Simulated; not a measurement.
# ZrSe2/ZrSe2 (1T multilayer): the gap up the ladder of methods

Which level of theory is worth its cost for the gap of ZrSe2/ZrSe2 (1T multilayer)?

Method: density functionals, hybrids and G0W0, plane waves, PAW.

Most raw output is cut from this account.

In doubt: masses and optical values from hybrid runs of this build are listed as unsure (step 6), which bears on the screening that GW takes from such a start.

## 1. Starting point

The cell holds 6 atoms: 2 Zr and 4 Se. Its edges and angles: a = 3.713 Å, b = 3.713 Å, c = 41.400 Å, α = 90.0°, β = 90.0°, γ = 120.0°. Regions: layer 1 (ZrSe2), 3 atoms (1 Zr and 2 Se); layer 2 (ZrSe2), 3 atoms (1 Zr and 2 Se). Vacuum lies along c.

The structure was relaxed with LDA. The runs that relaxed it are not among those shown. The Coulomb interaction is cut off across the vacuum.

## 2. LDA on the 6×6×1 mesh

The cheap functional maps the bands first; the places of the edges decide which points the dearer methods must see.

This step: DFT, LDA, plane waves, PAW; PAW set soft_1.

The input, input.yaml:

```yaml
crystal:
  lattice:
    - [3.7126241146, 0.0, 0.0]
    - [-1.8563120573, 3.2152267979, 0.0]
    - [0.0, 0.0, 41.4]
  atoms:
    - { symbol: Zr, position: [0.0, 0.0, 0.4281342289] }
    - { symbol: Se, position: [0.3333333333, 0.6666666667, 0.4661160946] }
    - { symbol: Se, position: [0.6666666667, 0.3333333333, 0.39033827] }
    - { symbol: Zr, position: [0.0, 0.0, 0.5718657711] }
    - { symbol: Se, position: [0.3333333333, 0.6666666667, 0.60966173] }
    - { symbol: Se, position: [0.6666666667, 0.3333333333, 0.5338839054] }
  periodic: [true, true, false]
kpoints:
  mp_grid: { grid: [6, 6, 1] }
  band_path:
    path:
      - [0, 0, 0]
      - [0.5, 0, 0]
      - [0.3333333333333, 0.3333333333333, 0]
      - [0, 0, 0]
    npoints: 10
hamiltonian:
  xc: lda
  pseudopotentials: { kind: paw, paw: { folder: soft_1 }, xc_functional: pbe }
scf:
  occupations: { method: fermi_dirac, width: 0.02 }
  n_extra_bands: 6
output:
  eigenvalues: true
  forces: true
  stress: true
  write_density: true
  write_potential: true
  elf: true
  volumetric_format: npy
```

Command:

```sh
> dft run input.yaml --threads 4 --pin off --max-ram 17510MiB --backend cpu --events-out ev --progress --plain --runs-dir out
```

Wall time 7.1 s (4 threads of Arm Neoverse V2, shared host); peak memory 1 GiB.

This step gave:

```yaml
filled_bands: 44
gap: 0.1689 eV
valence_top_at: Γ
conduction_bottom_at: M
least_direct_gap: 0.9544 eV
cell_height: 41.4 Å
thickness_between_outer_atoms: 9.080 Å
ionisation_potential_top_face: 5.638 eV
electron_affinity_top_face: 5.469 eV
```

The gap is indirect, with the least direct gap 0.79 eV higher.

## 3. LDA+SOC on the 6×6×1 mesh

The many-body steps leave out spin-orbit coupling, so its effect is taken from a two-component run, with twice the bands.

This step: DFT, LDA with spin-orbit coupling, plane waves, PAW; PAW set soft_1.

Edit input.yaml of step 2 so:

```diff
@@ -16,14 +16,13 @@
   band_path:
-    path:
-      - [0, 0, 0]
-      - [0.5, 0, 0]
-      - [0.3333333333333, 0.3333333333333, 0]
-      - [0, 0, 0]
-    npoints: 10
+    path: [[0.0, 0.0, 0.0], [0.5, 0.0, 0.0], [0.3333333333, 0.3333333333, 0.0]]
+    npoints: 1
 hamiltonian:
   xc: lda
-  pseudopotentials: { kind: paw, paw: { folder: soft_1 }, xc_functional: pbe }
+  pseudopotentials: { kind: paw_fr, paw: { folder: soft_1 }, xc_functional: pbe }
 scf:
   occupations: { method: fermi_dirac, width: 0.02 }
-  n_extra_bands: 6
+  n_extra_bands: 12
+magnetization:
+  noncollinear: true
+  spin_orbit: true
 output:
@@ -32,5 +31 @@
   stress: true
-  write_density: true
-  write_potential: true
-  elf: true
-  volumetric_format: npy
```

Wall time 33 s (4 threads); peak memory 2.9 GiB; 2.2 min of CPU time.

Numbers from this step:

* gap: 0.01563 eV
* valence top at: Γ
* conduction bottom at: M
* least direct gap: 0.7985 eV
* cell height: 41.4 Å
* thickness between outer atoms: 9.080 Å
* ionisation potential (top face): 5.479 eV
* electron affinity (top face): 5.464 eV

The gap by band count is 0.02 eV. The coupling has all but closed it or inverted the bands, so the difference from LDA may be no measure of the shift.

## 4. HSE06 on the 6×6×1 mesh

HSE06 mixes in a quarter of exact exchange at short range. Exchange couples all pairs of k points, which makes a full band path dear, so levels are read on the mesh and at chosen points.

This step: DFT, HSE06, plane waves, PAW; PAW set soft_1.

input.yaml, the sections that differ from step 3:

```yaml
hamiltonian:
  xc: hse06
  pseudopotentials: { kind: paw, paw: { folder: soft_1 } }
scf:
  occupations: { method: fixed }
  n_extra_bands: 6
output:
  eigenvalues: true
# crystal, kpoints: as in step 3
# magnetization: removed
```

Wall time 2.4 min (4 threads); peak memory 8.7 GiB.

Numbers from this step:

| Property | Result |
| --- | --- |
| gap | 0.8830 eV |
| valence top at | Γ |
| conduction bottom at | M |
| least direct gap | 1.775 eV |
| ionisation potential (top face) | 5.958 eV |
| electron affinity (top face) | 5.075 eV |

The gap stands +0.71 eV against LDA.

## 5. G0W0@LDA, 6×6×1 mesh, 588 empty bands, screening to 65 eV, PAW set soft_1 files

G0W0 replaces the xc potential by the self-energy, built once from these orbitals. Only a window of levels is corrected, while the sums run over the empty bands that the input names. This step takes PAW set soft_1 files.

This step: G0W0 on LDA, plane waves, PAW; PAW set soft_1.

Edit input.yaml of step 4 so:

```diff
@@ -15,12 +15,13 @@
   mp_grid: { grid: [6, 6, 1] }
-  band_path:
-    path: [[0.0, 0.0, 0.0], [0.5, 0.0, 0.0], [0.3333333333, 0.3333333333, 0.0]]
-    npoints: 1
 hamiltonian:
-  xc: hse06
-  pseudopotentials: { kind: paw, paw: { folder: soft_1 } }
+  xc: lda
+  pseudopotentials: { kind: paw, paw: { folder: soft_1 }, xc_functional: pbe }
 scf:
   occupations: { method: fixed }
-  n_extra_bands: 6
-output:
-  eigenvalues: true
+  convergence: { dr2_threshold: 1.0e-10 }
+gw:
+  n_empty_bands: 588
+  ecut_chi: 65.0
+  qp_bands: [v2, c2]
+  qp_kpoints: band_edges
+  screening: { model: contour_deformation }
```

Run time: 7.5 min. Hardware: 4 threads; peak memory 4.8 GiB.

This step gave:

* bands summed: 632
* plane waves in the screening matrix: 625
* G0W0 gap on the mesh: 0.7689 eV
* k of the valence top: 0, 0, 0
* k of the conduction bottom: 0, -0.5, 0
* starting gap on the mesh: 0.1683 eV
* least direct G0W0 gap on the computed points: 1.690 eV

The gap on the mesh goes from 0.17 eV to 0.77 eV, a correction of +0.60 eV. Between the two edge states, bare exchange in place of the xc potential would open the gap by 6.01 eV, and correlation takes back 5.41 eV.

## 6. G0W0@HSE06, 6×6×1 mesh, 273 empty bands, screening to 39 eV, PAW set soft_1 files

One-shot GW remembers its start. Another functional's orbitals and levels show by how much. Bands and cutoff are not those of the step before, so part of the change comes from them.

This step: G0W0 on HSE06, plane waves, PAW; PAW set soft_1.

Edit input.yaml of step 5 so:

```diff
@@ -16,10 +16,9 @@
 hamiltonian:
-  xc: lda
-  pseudopotentials: { kind: paw, paw: { folder: soft_1 }, xc_functional: pbe }
+  xc: hse06
+  pseudopotentials: { kind: paw, paw: { folder: soft_1 } }
 scf:
   occupations: { method: fixed }
-  convergence: { dr2_threshold: 1.0e-10 }
 gw:
-  n_empty_bands: 588
-  ecut_chi: 65.0
+  n_empty_bands: 273
+  ecut_chi: 39
   qp_bands: [v2, c2]
```

Elapsed: 12 min, on 4 threads; peak memory 8.7 GiB.

This step gave:

```
bands summed                                 : 317
plane waves in the screening matrix          : 241
G0W0 gap on the mesh                         : 1.101 eV
k of the valence top                         : 0, 0, 0
k of the conduction bottom                   : 0, -0.5, 0
starting gap on the mesh                     : 0.8830 eV
least direct G0W0 gap on the computed points : 2.070 eV
```

Against the run with 6×6×1 mesh, 588 empty bands, screening to 65 eV, PAW set soft_1 files on LDA, the gap moves by +0.33 eV, while the start moved by +0.71 eV.

## 7. All levels together

Times are wall times on 4 threads of Arm Neoverse V2, shared host, good to a factor of about two. G0W0 rows are gaps on the mesh, lowered by the amount that the mesh misses the start's edges, a rough step that assumes the same correction there, and left as they are where G0W0 moved an edge. Each GW time includes its own self-consistent start, and the row with a band path holds that path's cost.

```
     level   mesh  empty bands, cutoff  gap (eV)  least direct gap (eV)     time
       LDA  6×6×1                    -      0.17                   0.95    7.1 s
   LDA+SOC  6×6×1                    -      0.02                   0.80     33 s
     HSE06  6×6×1                    -      0.88                   1.77  2.4 min
  G0W0@LDA  6×6×1           588, 65 eV      0.77                      -  7.5 min
G0W0@HSE06  6×6×1           273, 39 eV      1.10                      -   12 min
```

## 8. What came out

```json
{
  "LDA": "0.17 eV",
  "LDA+SOC": "0.02 eV",
  "HSE06": "0.88 eV",
  "G0W0@LDA": "0.77 eV (632 bands)",
  "G0W0@HSE06": "1.10 eV (317 bands)",
  "how G0W0 is read": "gap on the mesh, lowered by the amount that the mesh misses the start's edges, a rough step that assumes the same correction there",
  "known limits": "not at the basis limit; coarse mesh for a sheet; no spin-orbit coupling"
}
```

In words: The lowest rung within 0.25 eV of G0W0@LDA is HSE06 (0.88 eV), though that yardstick moves with the start of G0W0. Of the functionals, HSE06 lies nearest G0W0@LDA (+0.11 eV), at 0.32 times its time. The G0W0 values span 0.33 eV over their starting points, which themselves span 0.71 eV; the highest and lowest are at different counts of bands, so the spread is not like for like. Spin-orbit coupling changes the LDA gap by −0.15 eV; only rows marked SOC hold it. The G0W0 rows differ in bands and cutoff, so their differences hold a basis part of either sign. Bands and cutoff are finite, so the gap is not at the basis limit. The miss can reach some tenths of an eV and take either sign; the mesh is an error of its own. Mesh or cutoff lie under what a gap needs, so these runs test behaviour and cost; their gaps are not to be quoted. The mesh in the plane is coarse for a sheet; gap and any exciton binding can still move on denser ones.

[Paths, hosts, dates, memory and timing lines, banners, echoed tables and standing remarks are left out of the program output.]

[Logs are printed without paths, hosts, clocks, repeated set-up lines and the standing remarks that a program may print on its own settings, such as how far it seeks lower states.]

[Runs of the session that timed out or met a known fault of the program may be left out.]

[Cells called generated may have been cut or substituted from an entry of the Crystallography Open Database or the Materials Project.]

[Hosts, paths, dates, database ids (printed as entryN), source tags and the programs' standing remarks are cut or masked in the printed files.]
